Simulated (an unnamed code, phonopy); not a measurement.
Grüneisen parameters and expansion of Ca2Ir (hypothetical, Fm-3m). It takes space group Fm-3m (No. 225, cubic). The conventional cell has a = 6.882 Å, b = 6.882 Å, c = 6.882 Å, α = 90.00°, β = 90.00°, γ = 90.00°. Nearest to Ca lie 4 Ir at 2.98 Å. Nearest to Ir lie 8 Ca at 2.98 Å. Farther neighbours are not listed. The calculation used DFT PBE, scalar-relativistic, plane waves, PAW in the unnamed code and phonopy 4.10.0, with cutoff 420 eV, 12×12×12 k-mesh, Methfessel-Paxton occupations, smearing width 0.15 eV, 2×2×2 q-mesh in one of its runs. The volume expansion coefficient at 300 K is 45.12 1e-6/K. The isothermal bulk modulus at 300 K is 44.37 GPa and the C_P at 300 K is 24.56 J/mol-atom/K. The Grüneisen parameter at 300 K is 1.379 and the mean mode Grüneisen parameter at 300 K is 1.34. It took 14 runs, 23 min in all on 4 threads of Arm Neoverse N1, shared host (the runs of this entry). Near room temperature Ca2Ir (hypothetical) expands by 45.1 × 10⁻⁶/K in volume by PBE, with C_P = 24.6 J/(mol K) per mole of atoms and B_T = 44.4 GPa. The q-mesh is coarse, and the expansion can converge slowly with it. The structure was built from a prototype and need not be the compound's stable phase. The fit leaves out the electrons' free energy, which adds to C_P and to the expansion of a metal at high temperature.

```xyz
3
Lattice="0.0000 3.4412 3.4412 3.4412 0.0000 3.4412 3.4412 3.4412 0.0000" Properties=species:S:1:pos:R:3 pbc="T T T"
Ca    5.1617    5.1617    5.1617
Ca    1.7206    1.7206    1.7206
Ir    0.0000    0.0000    0.0000
```

[Logs are printed without paths, hosts, clocks, repeated set-up lines and the standing remarks that a program may print on its own settings, such as how far it seeks lower states.]

[Hosts, paths, dates, database ids (printed as entryN), source tags and the programs' standing remarks are cut or masked in the printed files.]

[A step with changed settings may run another functional than the one named; its input shows which.]
